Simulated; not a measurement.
# SnI2 (1T monolayer): band edges against the vacuum level, part 2 of 2

Aim: where the band edges of SnI2 (1T monolayer) lie below the vacuum, level by level.

Density functionals and G0W0, plane waves, PAW, Coulomb interaction cut off across the vacuum. Known limits of the many-body steps: not at the basis limit; coarse mesh for a sheet; no spin-orbit coupling.

So far. Step 5 (PBE0, 6×6×1 mesh): The gap stands +1.31 eV against PBE. Step 6 (G0W0@PBE, 262 bands, 6×6×1 mesh): The gap on the mesh goes from 2.07 eV to 3.18 eV, a correction of +1.10 eV. Between the two edge states, bare exchange in place of the xc potential would open the gap by 5.42 eV, and correlation takes back 4.32 eV. The start differs from the 2.05 eV found before because this mesh misses an edge.

### 7. G0W0@PBE, 699 bands, 6×6×1 mesh

Level of this step: G0W0 on PBE, plane waves, PAW.

Bands and screening cutoff are moved together, since each hides the error of the other.

input.yaml

```yaml
crystal:
  lattice:
    - [4.575192308, 0.0, 0.0]
    - [-2.287596154, 3.962232766, 0.0]
    - [0.0, 0.0, 30.6]
  atoms:
    - { symbol: Sn, position: [0.0, 0.0, 0.5] }
    - { symbol: I, position: [0.3333333333, 0.6666666667, 0.5603230293] }
    - { symbol: I, position: [0.6666666667, 0.3333333333, 0.4396769707] }
  periodic: [true, true, false]
kpoints:
  mp_grid: { grid: [6, 6, 1] }
hamiltonian:
  xc: pbe
scf:
  occupations: { method: fixed }
gw:
  n_empty_bands: 675
  ecut_chi: 66.0
  qp_bands: [v2, c2]
  qp_kpoints: band_edges
  screening: { model: contour_deformation }
```

Command:

```sh
> dft run input.yaml --threads 3 --pin off --max-ram 92160MiB --backend cuda --events-out ev --progress --plain --runs-dir out --devices 1 --max-vram 13GiB
```

Numbers of over 12 decimals in the logs are rounded to 6 here.

The program printed:

```text
GPUs: using 1 of 1 available (devices: 1).
[...]
GPU FFT provider: cuFFT
GPU libraries: cuBLAS 13.8.2, cuFFT 12.4.0, cuSOLVER 12.3.4
Crystal: 3 atoms, lattice volume = 554.716 Å³
Basis set: ecut = 420 eV, 10873 PW (Γ)
Bands: 29, of which v1, the nominal top of the filled ones, is band 24 counted from 1 (23 counted from 0)
Symmetry: 12 space group operations
[...]
k-points: 7 of 36
[...]
2    26     -2.5088    -8.7092    -3.2887   -12.7009  0.7541    -1.7925    -1.8059  root
[...]
6    23     -7.2834   -16.7294     2.0963   -13.7692  0.7208    -8.1755    -8.1472  root
     6    24     -6.1168   -16.4595     1.1890   -14.5252  0.7475    -6.8770    -6.8620  root
     6    25     -2.4819    -8.3505    -3.2316   -12.2721  0.7589    -1.7792    -1.7920  root
     6    26     -2.4819    -8.3505    -3.2316   -12.2721  0.7589    -1.7792    -1.7920  root
[key lines of the parts left out:]
SCF converged after 7 iterations
Free energy (F): -21051.620100 eV
Fermi energy:    -6.032499 eV
```

Run time: 62 s. Hardware: 1 × NVIDIA H100 80GB HBM3 (shared by 6 runs) with 3 threads of AMD EPYC 7R13 (Zen 3), shared host; peak memory 2.7 GiB; 1.7 min of CPU time.

Numbers from this step:

| Quantity | Value |
| --- | --- |
| bands summed | 699 |
| plane waves in the screening matrix | 611 |
| G0W0 gap on the mesh | 3.348 eV |
| k of the valence top | 0, 0.1667, 0 |
| k of the conduction bottom | 0, 0, 0 |
| starting gap on the mesh | 2.075 eV |
| least direct G0W0 gap on the computed points | 3.751 eV |

Against the run with 6×6×1 mesh, 238 empty bands, screening to 33 eV, the gap moves by +0.17 eV.

### 8. G0W0@PBE, 1477 bands, 6×6×1 mesh

Changes to input.yaml since step 7:

```diff
@@ -16,5 +16,6 @@
   occupations: { method: fixed }
+  convergence: { dr2_threshold: 1.0e-10 }
 gw:
-  n_empty_bands: 675
-  ecut_chi: 66.0
+  n_empty_bands: 1453
+  ecut_chi: 110.0
   qp_bands: [v2, c2]
```

The program printed:

```text
GPUs: using 1 of 1 available (devices: 1).
[...]
GPU FFT provider: cuFFT
GPU libraries: cuBLAS 13.8.2, cuFFT 12.4.0, cuSOLVER 12.3.4
Crystal: 3 atoms, lattice volume = 554.716 Å³
Basis set: ecut = 420 eV, 10873 PW (Γ)
Bands: 29, of which v1, the nominal top of the filled ones, is band 24 counted from 1 (23 counted from 0)
Symmetry: 12 space group operations
[...]
k-points: 7 of 36
[...]
1    26     -2.9083    -8.2472    -3.3356   -12.0600  0.7619    -2.4256    -2.4311  root
[...]
6    23     -7.2834   -16.7293     1.9050   -13.7692  0.7189    -8.3826    -8.3385  root
     6    24     -6.1169   -16.4595     0.9644   -14.5252  0.7453    -7.1135    -7.0868  root
     6    25     -2.4819    -8.3505    -3.4099   -12.2721  0.7575    -1.9635    -1.9703  root
     6    26     -2.4819    -8.3505    -3.4099   -12.2721  0.7575    -1.9635    -1.9703  root
[key lines of the parts left out:]
SCF converged after 9 iterations
Free energy (F): -21051.620100 eV
Fermi energy:    -6.032538 eV
```

The job ended after 2 min (1 × NVIDIA H100 80GB HBM3 (shared by 6 runs) with 3 threads; peak memory 5.6 GiB).

This step gave:

```yaml
bands_summed: 1477
plane_waves_in_the_screening_matrix: 1433
g0w0_gap_on_the_mesh: 3.444 eV
k_of_the_valence_top: 0, 0.1667, 0
k_of_the_conduction_bottom: 0, 0, 0
starting_gap_on_the_mesh: 2.075 eV
least_direct_g0w0_gap_on_the_computed_points: 3.826 eV
```

Against the run with 6×6×1 mesh, 675 empty bands, screening to 66 eV, the gap moves by +0.10 eV.

### 9. G0W0@PBE, 2693 bands, 6×6×1 mesh

Changes to input.yaml since step 8:

```diff
@@ -16,6 +16,5 @@
   occupations: { method: fixed }
-  convergence: { dr2_threshold: 1.0e-10 }
 gw:
-  n_empty_bands: 1453
-  ecut_chi: 110.0
+  n_empty_bands: 2669
+  ecut_chi: 165.0
   qp_bands: [v2, c2]
```

The program printed:

```text
GPUs: using 1 of 1 available (devices: 1).
[...]
GPU FFT provider: cuFFT
GPU libraries: cuBLAS 13.8.2, cuFFT 12.4.0, cuSOLVER 12.3.4
Crystal: 3 atoms, lattice volume = 554.716 Å³
Basis set: ecut = 420 eV, 10873 PW (Γ)
Bands: 29, of which v1, the nominal top of the filled ones, is band 24 counted from 1 (23 counted from 0)
Symmetry: 12 space group operations
[...]
k-points: 7 of 36
[...]
1    26     -2.9083    -8.2472    -3.4374   -12.0601  0.7616    -2.5295    -2.5327  root
[...]
6    23     -7.2834   -16.7294     1.8042   -13.7692  0.7186    -8.4938    -8.4393  root
     6    24     -6.1168   -16.4595     0.8311   -14.5252  0.7448    -7.2549    -7.2201  root
     6    25     -2.4819    -8.3505    -3.5140   -12.2721  0.7572    -2.0701    -2.0743  root
     6    26     -2.4819    -8.3505    -3.5140   -12.2721  0.7572    -2.0701    -2.0743  root
[key lines of the parts left out:]
SCF converged after 7 iterations
Free energy (F): -21051.620100 eV
Fermi energy:    -6.032499 eV
```

The job ended after 5.6 min (1 × NVIDIA H100 80GB HBM3 (shared by 6 runs) with 3 threads; peak memory 13 GiB; 6.1 min of CPU time).

Numbers from this step:

```yaml
bands_summed: 2693
plane_waves_in_the_screening_matrix: 2681
g0w0_gap_on_the_mesh: 3.493 eV
k_of_the_valence_top: 0.1667, 0.1667, 0
k_of_the_conduction_bottom: 0, 0, 0
starting_gap_on_the_mesh: 2.075 eV
least_direct_g0w0_gap_on_the_computed_points: 3.867 eV
```

Against the run with 6×6×1 mesh, 1453 empty bands, screening to 110 eV, the gap moves by +0.05 eV.

### 10. Edges on one scale

Energies in eV below the vacuum level of the top face. Times are wall times on 1 × NVIDIA H100 80GB HBM3 (shared by 6 runs) with 3 threads of AMD EPYC 7R13 (Zen 3), shared host, good to a factor of about two.

```
               level   mesh  ionisation potential  electron affinity  difference     time
                 PBE  6×6×1                  6.00               3.96        2.05    7.3 s
              r2SCAN  6×6×1                  6.21               3.85        2.36     14 s
               HSE06  6×6×1                  6.50               3.80        2.70     37 s
                PBE0  6×6×1                  6.85               3.49        3.35     33 s
 G0W0@PBE, 262 bands  6×6×1                  6.38               3.20        3.18     28 s
 G0W0@PBE, 699 bands  6×6×1                  6.75               3.41        3.35     62 s
G0W0@PBE, 1477 bands  6×6×1                  6.99               3.54        3.44    2 min
G0W0@PBE, 2693 bands  6×6×1                  7.13               3.63        3.49  5.6 min
```

### 11. Summary of results

| Property | Result |
| --- | --- |
| PBE | IP 6.00 eV, EA 3.96 eV |
| r2SCAN | IP 6.21 eV, EA 3.85 eV |
| HSE06 | IP 6.50 eV, EA 3.80 eV |
| PBE0 | IP 6.85 eV, EA 3.49 eV |
| G0W0@PBE, 2693 bands (short of the band limit) | IP 7.13 eV, EA 3.63 eV |
| estimated G0W0 limit | IP 7.29 eV, EA 3.74 eV |
| known limits | not at the basis limit; coarse mesh for a sheet; no spin-orbit coupling |

From 262 to 2693 bands the ionisation potential grows by +0.75 eV while the gap changes by +0.31 eV. A line in one over the bands estimates limits of 7.29 eV and 3.74 eV; the pair below gives 7.20 eV for the first, so the estimate is still climbing and is likely low. Absolute G0W0 levels, the valence edge above all, usually converge more slowly with bands than the gap, and all values hold for this one mesh. The mesh in the plane is coarse for a sheet; gap and any exciton binding can still move on denser ones. The many-body steps are scalar-relativistic: spin-orbit coupling is not in them.

[Paths, hosts, dates, memory and timing lines, banners, echoed tables and standing remarks are left out of the program output.]

[Logs are printed without paths, hosts, clocks, repeated set-up lines and the standing remarks that a program may print on its own settings, such as how far it seeks lower states.]

[Runs of the session that timed out or met a known fault of the program may be left out.]

[Cells called generated may have been cut or substituted from an entry of the Crystallography Open Database or the Materials Project.]

[Hosts, paths, dates, database ids (printed as entryN), source tags and the programs' standing remarks are cut or masked in the printed files.]
